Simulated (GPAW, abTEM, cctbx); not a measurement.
# (CdSe)1(CdTe)1: the scripts behind a bonding study

Short scripts, each with its output. The cell is a (CdSe)1(CdTe)1 superlattice along [001] of the zinc-blende type, started at the mean lattice constant and relaxed freely, with no substrate.

### 1. Build the all-electron density and subtract free atoms

```text
cell
1.0
     4.527763550    0.000000000    0.000000000
     0.000000000    4.527763550    0.000000000
     0.000000000    0.000000000    6.390232520
Te Cd Se
1 2 1
Direct
0.500000000 0.500000000 0.500000000
0.500000000 0.000000000 0.766953960
0.000000000 0.500000000 0.233046040
0.000000000 0.000000000 0.000000000
```

```python
import numpy as np
from ase.io import read
from ase.units import Bohr
from gpaw import GPAW, PW, FermiDirac
from gpaw.calculator import GPAW as OldGPAW
from gpaw.mpi import serial_comm, world
from scipy.special import erfc
from scipy.spatial import cKDTree

atoms = read("cell.vasp")
atoms.calc = GPAW(mode=PW(450), xc="PBE", kpts={"size": (6, 6, 4), "gamma": True},
                 occupations=FermiDirac(0.1), maxiter=120, symmetry={"tolerance": 1e-5}, txt="scf.txt")
atoms.get_potential_energy()
rho = atoms.calc.get_all_electron_density(gridrefinement=2)
moments = atoms.get_magnetic_moments() if atoms.calc.get_number_of_spins() == 2 else np.zeros(len(atoms))
total = atoms.get_magnetic_moment() if moments.any() else 0.0
if world.rank == 0:
    free = OldGPAW(mode=PW(450), xc="PBE", txt=None, communicator=serial_comm)
    neutral = atoms.copy()
    neutral.set_initial_magnetic_moments(None)
    free.initialize(neutral)
    free.set_positions(neutral)
    drho = rho - free.get_all_electron_density(gridrefinement=2)
    # GPAW starts from confined atoms: exchange their smooth part for that of the datasets' free atoms
    h = np.stack(np.meshgrid(*[np.fft.fftfreq(n, 1 / n) for n in drho.shape], indexing="ij"), -1)
    gabs = np.linalg.norm(h @ atoms.cell.reciprocal(), axis=-1)
    tails = np.fft.fftn(free.get_pseudo_density(gridrefinement=2))
    g, form, v0 = np.linspace(0, gabs.max(), 1500), {}, 0
    for e in set(atoms.symbols):
        idx = atoms.symbols.search(e)
        d = free.setups[idx[0]].data
        r, w = d.rgd.r_g * Bohr, d.rgd.r_g**2 * d.rgd.dr_g
        j0 = np.sinc(2 * g[:, None] * r)
        smooth = sum(f * p**2 for f, p in zip(d.f_j, d.phit_jg)) + np.sqrt(4 * np.pi) * d.nct_g
        full = sum(f * p**2 for f, p in zip(d.f_j, d.phi_jg)) + np.sqrt(4 * np.pi) * d.nc_g
        phase = sum(np.exp(-2j * np.pi * h @ s) for s in atoms.get_scaled_positions()[idx])
        tails -= np.interp(gabs, g, j0 @ (smooth * w)) * phase * drho.size / atoms.get_volume()
        form[e] = j0 @ (full * w)
        v0 += 2 * np.pi / 3 * 14.3996 * (full * w * r**2).sum() * len(idx)  # V A^3
    tails *= 0.5 * erfc((gabs - 1.8) / 0.25)  # the tails differ at long wavelengths alone
    drho += np.fft.ifftn(tails).real  # crystal minus superposed spherical free atoms
    np.save("drho.npy", drho)
    dv = atoms.get_volume() / drho.size
    print("grid", drho.shape, " electrons %.3f" % (rho.sum() * dv), " moved by bonding %.3f e" % (abs(drho).sum() * dv / 2))
    pts = np.indices(drho.shape).reshape(3, -1).T / drho.shape @ atoms.cell
    shifts = (np.indices((3, 3, 3)).reshape(3, -1).T - 1) @ atoms.cell
    images = (atoms.positions[None] + shifts[:, None]).reshape(-1, 3)
    dist, idx = cKDTree(images).query(pts, k=4)
    out = drho.ravel()[dist[:, 0] > 0.5]
    print("deformation density beyond 0.5 A of the nuclei: max %.3f, min %.3f e/A^3" % (out.max(), out.min()))
    tie = dist < dist[:, :1] + 1e-4
    q = -np.bincount((idx % len(atoms))[tie], (drho.ravel()[:, None] / tie.sum(1, keepdims=True) * tie)[tie], len(atoms)) * dv
    print("atom        x       y       z   Voronoi charge  moment")
    for a, s, c, m in zip(atoms, atoms.get_scaled_positions(), q, moments):
        print("%-2s%-3d %7.4f %7.4f %7.4f %10.3f %10.2f" % (a.symbol, a.index + 1, *s, c, m))
    np.savez("free.npz", g=g, **form)
    print("mean inner potential of superposed free atoms %.3f V" % (v0 / atoms.get_volume()))
    print("total magnetic moment %.3f muB" % total)
```

```console
$ OMP_NUM_THREADS=1 mpirun -n 4 gpaw python run.py > gpaw.log
```

```text
grid (48, 48, 64)  electrons 182.000  moved by bonding 0.843 e
deformation density beyond 0.5 A of the nuclei: max 0.102, min -0.070 e/A^3
atom        x       y       z   Voronoi charge  moment
Te1    0.5000  0.5000  0.5000     -0.231       0.00
Cd2    0.5000  0.0000  0.7670      0.275       0.00
Cd3    0.0000  0.5000  0.2330      0.275       0.00
Se4    0.0000  0.0000  0.0000     -0.318       0.00
mean inner potential of superposed free atoms 13.179 V
total magnetic moment 0.000 muB
```

Time: 12 s on 4 cores of Arm Neoverse V1 (shared host), peak memory 1 GiB.

### 2. Fourier-transform the difference

```python
from cctbx import adptbx, crystal, miller, xray
from cctbx.eltbx import tiny_pse
import numpy as np

cs = crystal.symmetry(unit_cell=(4.5278, 4.5278, 6.3902, 90, 90, 90), space_group_symbol='Hall: P -4 -2')  # P-4m2
atoms = [  # label, site, U (iso, or U11 U22 U33 U12 U13 U23 in A^2), occupancy
    ("Te1", (0.5, 0.5, 0.5), 0.0000, 1),
    ("Cd1", (0.5, 0, 0.76695), 0.0000, 1),
    ("Se1", (0, 0, 0), 0.0000, 1),
]
xs = xray.structure(crystal_symmetry=cs)
for label, site, u, occ in atoms:
    u = adptbx.u_cif_as_u_star(cs.unit_cell(), u) if isinstance(u, tuple) else u
    xs.add_scatterer(xray.scatterer(label, site=site, u=u, occupancy=occ))
xs.scattering_type_registry(table="wk1995")
drho = np.load("drho.npy")
T = np.array([[1, 0, 0], [0, 1, 0], [0, 0, 1]])  # conventional axes in terms of the primitive ones
dF = np.fft.ifftn(drho) * 131.00387  # electrons a conventional cell, indexed by primitive hkl
ms = miller.build_set(cs, anomalous_flag=False, d_min=0.9).sort("resolution")
iam = ms.structure_factors_from_scatterers(xs, algorithm="direct").f_calc()
p1 = xs.expand_to_p1()
z = np.array([tiny_pse.table(sc.scattering_type).atomic_number() for sc in p1.scatterers()])
x = np.array(p1.sites_frac())
free = np.load("free.npz")
print("static structure factors of the conventional cell: F in electrons, V (Mott-Bethe) in volts")
print("   h  k  l      d  |F| table  |F| free   |F| DFT   change   |V| free  |V| DFT  change %")
for h, d, table in list(zip(ms.indices(), ms.d_spacings().data(), iam.data()))[:16]:
    df = dF[tuple(np.rint(np.linalg.solve(T, h)).astype(int))]
    phase = np.exp(2j * np.pi * x @ h)
    f = sum(np.interp(1 / d, free["g"], free[sc.scattering_type]) * p for sc, p in zip(p1.scatterers(), phase))
    fz = (z * phase).sum()
    c = 14.3996 * d * d / (np.pi * cs.unit_cell().volume())
    v0, v1 = abs(fz - f) * c, abs(fz - f - df) * c
    print("%4d%3d%3d %7.4f %9.3f %9.3f %9.3f %8.3f %9.3f %8.3f %8s" % (h + (d, abs(table), abs(f), abs(f + df), abs(f + df) - abs(f), v0, v1, "%.1f" % (100 * (v1 / v0 - 1)) if v0 > 0.02 else "-")))
```

```console
$ python run.py
```

```text
static structure factors of the conventional cell: F in electrons, V (Mott-Bethe) in volts
   h  k  l      d  |F| table  |F| free   |F| DFT   change   |V| free  |V| DFT  change %
   0  0  1  6.3902     7.386     7.400     7.432    0.031     0.565    0.520     -7.9
   1  0  0  4.5278    16.500    16.526    16.467   -0.060     1.057    1.100      4.1
   1  0  1  3.6944   113.886   113.937   114.027    0.090     6.956    6.906     -0.7
   1  1  0  3.2016     9.786     9.733     9.396   -0.337     0.096    0.217    126.2
   0  0  2  3.1951     7.907     7.853     7.541   -0.312     0.008    0.103        -
   1  1  1  2.8625    23.774    23.778    23.696   -0.082     1.269    1.292      1.9
   1  0  2  2.6106    22.319    22.313    22.226   -0.087     1.148    1.168      1.8
   2  0  0  2.2639   141.862   141.789   141.664   -0.125     7.211    7.233      0.3
   1  1  2  2.2616   140.110   140.040   139.917   -0.123     7.121    7.143      0.3
   2  0  1  2.1339     6.154     6.184     6.182   -0.003     0.257    0.257      0.2
   0  0  3  2.1301    37.162    37.144    37.124   -0.020     1.748    1.751      0.2
   2  1  0  2.0249    13.759    13.782    13.768   -0.014     0.605    0.607      0.3
   2  1  1  1.9303    94.537    94.453    94.304   -0.150     4.437    4.456      0.4
   1  0  3  1.9274    92.126    92.048    91.895   -0.153     4.324    4.344      0.5
   2  0  2  1.8472     6.243     6.139     6.324    0.185     0.202    0.184     -8.7
   1  1  3  1.7734     8.390     8.324     8.331    0.007     0.421    0.421     -0.2
```

Time: 0.24 s on 1 core of Arm Neoverse V1 (shared host), peak memory 0.09 GiB.

### 3. Rock the beam across one reflection

```python
import abtem
import numpy as np
from ase.build import make_supercell
from ase.io import read

abtem.config.set({"dask.lazy": False, "fft": "fftw", "diagnostics.progress_bar": False})
M = [[0, -1, 0], [0, 0, -1], [1, 0, 0]]  # rows: x, y and beam direction in the primitive cell's axes
unit = make_supercell(read("cell.vasp"), M)
unit.set_cell(list(unit.cell.lengths()) + [90, 90, 90], scale_atoms=True)
unit.positions[:, 2] += 1.1319  # keeps atomic planes off the slice boundaries
unit.wrap()
slab = unit * (1, 1, 112)
print(slab.get_chemical_formula(), "| box %.2f x %.2f x %.2f A" % tuple(slab.cell.lengths()))

# change of the potential by bonding, from the DFT deformation density (Poisson's equation term by term)
drho = np.load("drho.npy")
prim = read("cell.vasp")
h = np.stack(np.meshgrid(*[np.fft.fftfreq(n, 1 / n) for n in drho.shape], indexing="ij"), -1).reshape(-1, 3).astype(int)
g2 = ((h @ prim.cell.reciprocal()) ** 2).sum(1)
keep = (g2 > 0) & (g2 < 2.5**2)
shape = (101, 143, 26)
vg = np.zeros(shape, complex)
hm = h[keep] @ np.array(M).T
move = np.exp(-2j * np.pi * hm[:, 2] * (1.1319 / unit.cell[2, 2] - 0.5 / shape[2]))  # the same shift, sampled at mid-points
vg[tuple(hm.T % np.array(shape)[:, None])] = -14.3996 / np.pi * (np.fft.fftn(drho).ravel() / drho.size)[keep] / g2[keep] * move
dV = np.fft.ifftn(vg).real * vg.size
dV = dV.reshape(101, 143, 2, 13).mean(3) * unit.cell[2, 2] / 2  # V A, projected in each slice
dV = np.tile(dV.transpose(2, 0, 1), (112, 1, 1))


def build(atoms):
    p = abtem.Potential(atoms, gpts=(101, 143), slice_thickness=[slab.cell[2, 2] / 224] * 224,
                        parametrization="lobato", projection="infinite", exit_planes=56).build()
    p.array[:] += BONDING * dV
    return p


def potentials():
    yield build(slab)  # atoms at rest


for label, BONDING in (("IAM", 0.0), ("DFT", 1.0)):
    print("=====", label)
    potential = build(slab)
    print("grid", potential.gpts, "slices", potential.num_slices)
    thickness = potential.exit_thicknesses
    h = np.array(M) @ np.linalg.solve(np.array([[1, 0, 0], [0, 1, 0], [0, 0, 1]]), [0, 1, 1])
    ix, iy = round(h[0]) * 1, round(h[1]) * 1
    gxy = h[:2] / unit.cell.lengths()[:2]
    along = gxy / np.hypot(*gxy)
    across = np.array([-along[1], along[0]])
    bragg = 500 * abtem.PlaneWave(energy=300000).wavelength * np.hypot(*gxy)
    print("Bragg angle %.3f mrad; beam tilted 55 mrad off the zone axis across the row" % bragg)
    print("dark-field intensity of 0 1 1 against tilt along the row, in Bragg angles")
    print("  t (A)" + "".join("%8.2f" % s for s in [0.2, 0.4, 0.6, 0.8, 1.0, 1.2, 1.4, 1.6, 1.8, 2.0, 2.2, 2.4, 2.6]))
    rows = []
    row = [(n * ix, n * iy) for n in range(-8, 9)]
    for s in [0.2, 0.4, 0.6, 0.8, 1.0, 1.2, 1.4, 1.6, 1.8, 2.0, 2.2, 2.4, 2.6]:
        tilt = -s * bragg * along + 55 * across
        dp = abtem.PlaneWave(energy=300000, tilt=tuple(tilt)).multislice(potential).diffraction_patterns(max_angle="valid").array
        rows.append(dp[:, dp.shape[1] // 2 + ix, dp.shape[2] // 2 + iy])
        if s == 1.0:
            cx, cy = dp.shape[1] // 2, dp.shape[2] // 2
            share = sum(dp[:, cx + i, cy + j] for i, j in row if abs(i) < cx and abs(j) < cy) / dp.sum(axis=(1, 2))
            total = dp.sum(axis=(1, 2))
    for t, a in list(zip(thickness, np.array(rows).T))[1:]:
        print("%7.1f" % t + "".join("%8.4f" % v for v in a))
    print("at the Bragg tilt, share in the row:", share[1:].round(3).tolist(), "total:", total[1:].round(3).tolist())
```

```console
$ python run.py
```

```text
Cd224Se112Te112 | box 4.53 x 6.39 x 507.11 A
===== IAM
grid (101, 143) slices 224
Bragg angle 2.665 mrad; beam tilted 55 mrad off the zone axis across the row
dark-field intensity of 0 1 1 against tilt along the row, in Bragg angles
  t (A)    0.20    0.40    0.60    0.80    1.00    1.20    1.40    1.60    1.80    2.00    2.20    2.40    2.60
  126.8  0.2114  0.2096  0.2070  0.2040  0.2009  0.1980  0.1953  0.1927  0.1899  0.1868  0.1832  0.1791  0.1746
  253.6  0.3673  0.3565  0.3340  0.3081  0.2849  0.2696  0.2683  0.2743  0.2815  0.2878  0.2907  0.2863  0.2777
  380.3  0.1654  0.1739  0.1781  0.1801  0.1576  0.1009  0.0810  0.0813  0.0813  0.0909  0.1360  0.2084  0.2655
  507.1  0.0093  0.0974  0.2249  0.3052  0.3043  0.1386  0.0533  0.0361  0.0324  0.0224  0.0727  0.1612  0.1979
at the Bragg tilt, share in the row: [0.8629999756813049, 0.699999988079071, 0.6539999842643738, 0.6589999794960022] total: [0.9980000257492065, 0.9959999918937683, 0.9929999709129333, 0.9909999966621399]
===== DFT
grid (101, 143) slices 224
Bragg angle 2.665 mrad; beam tilted 55 mrad off the zone axis across the row
dark-field intensity of 0 1 1 against tilt along the row, in Bragg angles
  t (A)    0.20    0.40    0.60    0.80    1.00    1.20    1.40    1.60    1.80    2.00    2.20    2.40    2.60
  126.8  0.2097  0.2079  0.2052  0.2022  0.1991  0.1961  0.1934  0.1908  0.1881  0.1850  0.1815  0.1775  0.1731
  253.6  0.3615  0.3503  0.3279  0.3025  0.2798  0.2649  0.2638  0.2699  0.2773  0.2839  0.2873  0.2839  0.2764
  380.3  0.1596  0.1678  0.1726  0.1751  0.1534  0.0980  0.0780  0.0781  0.0782  0.0881  0.1336  0.2072  0.2671
  507.1  0.0099  0.1001  0.2304  0.3122  0.3113  0.1440  0.0553  0.0362  0.0323  0.0233  0.0733  0.1629  0.2021
at the Bragg tilt, share in the row: [0.8629999756813049, 0.6990000009536743, 0.652999997138977, 0.6600000262260437] total: [0.9980000257492065, 0.9959999918937683, 0.9929999709129333, 0.9909999966621399]
```

Time: 17 s.

### 4. Image through focus

```python
import abtem
import numpy as np
from ase.build import make_supercell
from ase.io import read

abtem.config.set({"dask.lazy": False, "fft": "fftw", "diagnostics.progress_bar": False})
M = [[0, -1, 0], [0, 0, -1], [1, 0, 0]]  # rows: x, y and beam direction in the primitive cell's axes
unit = make_supercell(read("cell.vasp"), M)
unit.set_cell(list(unit.cell.lengths()) + [90, 90, 90], scale_atoms=True)
unit.positions[:, 2] += 0.5660  # keeps atomic planes off the slice boundaries
unit.wrap()
slab = unit * (2, 2, 12)
print(slab.get_chemical_formula(), "| box %.2f x %.2f x %.2f A" % tuple(slab.cell.lengths()))

# change of the potential by bonding, from the DFT deformation density (Poisson's equation term by term)
drho = np.load("drho.npy")
prim = read("cell.vasp")
h = np.stack(np.meshgrid(*[np.fft.fftfreq(n, 1 / n) for n in drho.shape], indexing="ij"), -1).reshape(-1, 3).astype(int)
g2 = ((h @ prim.cell.reciprocal()) ** 2).sum(1)
keep = (g2 > 0) & (g2 < 2.5**2)
shape = (57, 80, 28)
vg = np.zeros(shape, complex)
hm = h[keep] @ np.array(M).T
move = np.exp(-2j * np.pi * hm[:, 2] * (0.5660 / unit.cell[2, 2] - 0.5 / shape[2]))  # the same shift, sampled at mid-points
vg[tuple(hm.T % np.array(shape)[:, None])] = -14.3996 / np.pi * (np.fft.fftn(drho).ravel() / drho.size)[keep] / g2[keep] * move
dV = np.fft.ifftn(vg).real * vg.size
dV = dV.reshape(57, 80, 4, 7).mean(3) * unit.cell[2, 2] / 4  # V A, projected in each slice
dV = np.tile(dV.transpose(2, 0, 1), (12, 2, 2))


def build(atoms):
    p = abtem.Potential(atoms, gpts=(114, 160), slice_thickness=[slab.cell[2, 2] / 48] * 48,
                        parametrization="lobato", projection="infinite", exit_planes=16).build()
    p.array[:] += BONDING * dV
    return p


sigmas = {'Te': 0.066, 'Cd': 0.067, 'Se': 0.071}  # r.m.s. displacement along each axis, A
u = np.array([sigmas[s] for s in slab.symbols])[:, None]
rng = np.random.default_rng(541)


def potentials():
    for _ in range(2):  # frozen phonons, one configuration at a time
        atoms = slab.copy()
        atoms.positions += u * rng.standard_normal((len(atoms), 3))
        atoms.wrap()
        yield build(atoms)


for label, BONDING in (("IAM", 0.0), ("DFT", 1.0)):
    print("=====", label)
    rng = np.random.default_rng(541)  # the same displacements for both
    potential = build(slab)
    print("grid", potential.gpts, "slices", potential.num_slices)
    thickness = potential.exit_thicknesses
    columns = [  # name, x, y (A)
        ("Te", 2.264, 3.195),
        ("Cd", 0.000, 1.489),
        ("Cd_b", 2.264, 4.901),
        ("Se", 0.000, 0.000),
        ("void", 0.000, 3.994),
    ]
    waves = [abtem.PlaneWave(energy=300000).multislice(p) for p in potentials()]
    stack = []
    for defocus in [-30.0, 10.0, 50.0, 90.0, 170.0]:
        ctf = abtem.CTF(energy=300000, Cs=100000, defocus=defocus, focal_spread=30, semiangle_cutoff=35)
        ims = [w.apply_ctf(ctf).intensity() for w in waves]
        im = sum(ims[1:], ims[0]) / len(ims)
        a = im.array.reshape(len(thickness), 2, -1, 2, im.array.shape[-1] // 2).mean(axis=(1, 3))
        a = a / im.array[0].mean()
        stack.append(a)
        print("defocus %.0f A: intensity at the columns, vacuum = 1" % defocus)
        print("  t (A)     min     max" + "".join("%10s" % c[0][:9] for c in columns))
        for t, b in list(zip(thickness, a))[1:]:
            at = [b[round(x / im.sampling[0]) % b.shape[0], round(y / im.sampling[1]) % b.shape[1]] for _, x, y in columns]
            print("%7.1f %7.3f %7.3f" % (t, b.min(), b.max()) + "".join("%10.3f" % v for v in at))
    print("Scherzer defocus %.0f A, point resolution %.2f A" % (ctf.scherzer_defocus, ctf.point_resolution))
    np.save(label + "_hrtem.npy", np.array(stack))
```

```console
$ python run.py
```

```text
Cd96Se48Te48 | box 9.06 x 12.78 x 54.33 A
===== IAM
grid (114, 160) slices 48
defocus -30 A: intensity at the columns, vacuum = 1
  t (A)     min     max        Te        Cd      Cd_b        Se      void
   18.1   0.431   2.011     1.998     1.950     1.973     1.893     1.078
   36.2   0.120   2.592     1.997     1.977     2.091     2.592     1.106
   54.3   0.005   2.756     0.860     1.189     1.175     2.756     1.038
defocus 10 A: intensity at the columns, vacuum = 1
  t (A)     min     max        Te        Cd      Cd_b        Se      void
   18.1   0.584   1.258     1.077     1.127     1.230     1.258     0.992
   36.2   0.108   1.738     1.129     1.209     1.322     1.738     0.989
   54.3   0.007   2.246     0.677     1.055     1.035     2.246     1.000
defocus 50 A: intensity at the columns, vacuum = 1
  t (A)     min     max        Te        Cd      Cd_b        Se      void
   18.1   0.003   1.287     0.003     0.011     0.026     0.136     1.007
   36.2   0.008   1.294     0.775     0.635     0.647     0.248     1.011
   54.3   0.020   1.930     1.895     1.881     1.924     1.202     1.010
defocus 90 A: intensity at the columns, vacuum = 1
  t (A)     min     max        Te        Cd      Cd_b        Se      void
   18.1   0.285   1.560     0.394     0.465     0.432     0.542     1.021
   36.2   0.099   1.734     0.724     0.758     0.758     0.422     1.004
   54.3   0.008   1.696     1.328     1.457     1.455     0.694     0.979
defocus 170 A: intensity at the columns, vacuum = 1
  t (A)     min     max        Te        Cd      Cd_b        Se      void
   18.1   0.341   1.927     0.691     0.601     0.676     0.553     0.721
   36.2   0.070   2.572     0.463     0.358     0.372     0.124     1.574
   54.3   0.012   2.947     0.379     0.355     0.310     0.091     2.608
Scherzer defocus 54 A, point resolution 0.60 A
===== DFT
grid (114, 160) slices 48
defocus -30 A: intensity at the columns, vacuum = 1
  t (A)     min     max        Te        Cd      Cd_b        Se      void
   18.1   0.429   2.008     1.995     1.953     1.976     1.891     1.079
   36.2   0.119   2.583     1.990     1.987     2.105     2.583     1.108
   54.3   0.005   2.736     0.852     1.199     1.193     2.736     1.042
defocus 10 A: intensity at the columns, vacuum = 1
  t (A)     min     max        Te        Cd      Cd_b        Se      void
   18.1   0.585   1.257     1.077     1.128     1.229     1.257     0.992
   36.2   0.108   1.735     1.128     1.214     1.324     1.735     0.989
   54.3   0.006   2.238     0.677     1.061     1.038     2.238     1.001
defocus 50 A: intensity at the columns, vacuum = 1
  t (A)     min     max        Te        Cd      Cd_b        Se      void
   18.1   0.003   1.289     0.003     0.011     0.026     0.137     1.006
   36.2   0.007   1.297     0.774     0.635     0.648     0.246     1.010
   54.3   0.019   1.930     1.895     1.882     1.925     1.198     1.009
defocus 90 A: intensity at the columns, vacuum = 1
  t (A)     min     max        Te        Cd      Cd_b        Se      void
   18.1   0.286   1.560     0.395     0.462     0.429     0.545     1.019
   36.2   0.094   1.744     0.727     0.752     0.754     0.423     1.001
   54.3   0.008   1.707     1.333     1.453     1.453     0.692     0.975
defocus 170 A: intensity at the columns, vacuum = 1
  t (A)     min     max        Te        Cd      Cd_b        Se      void
   18.1   0.344   1.927     0.694     0.596     0.670     0.558     0.717
   36.2   0.073   2.582     0.462     0.355     0.371     0.126     1.564
   54.3   0.013   2.897     0.374     0.351     0.305     0.105     2.594
Scherzer defocus 54 A, point resolution 0.60 A
```

Time: 4.6 s.

[Outputs are excerpts: Python notices, other lines and further rows are left out; steps that failed or that the build refused (PBEsol, TPSS) are not shown.]

[Logs are printed without paths, hosts, clocks, repeated set-up lines and the standing remarks that a program may print on its own settings, such as how far it seeks lower states.]
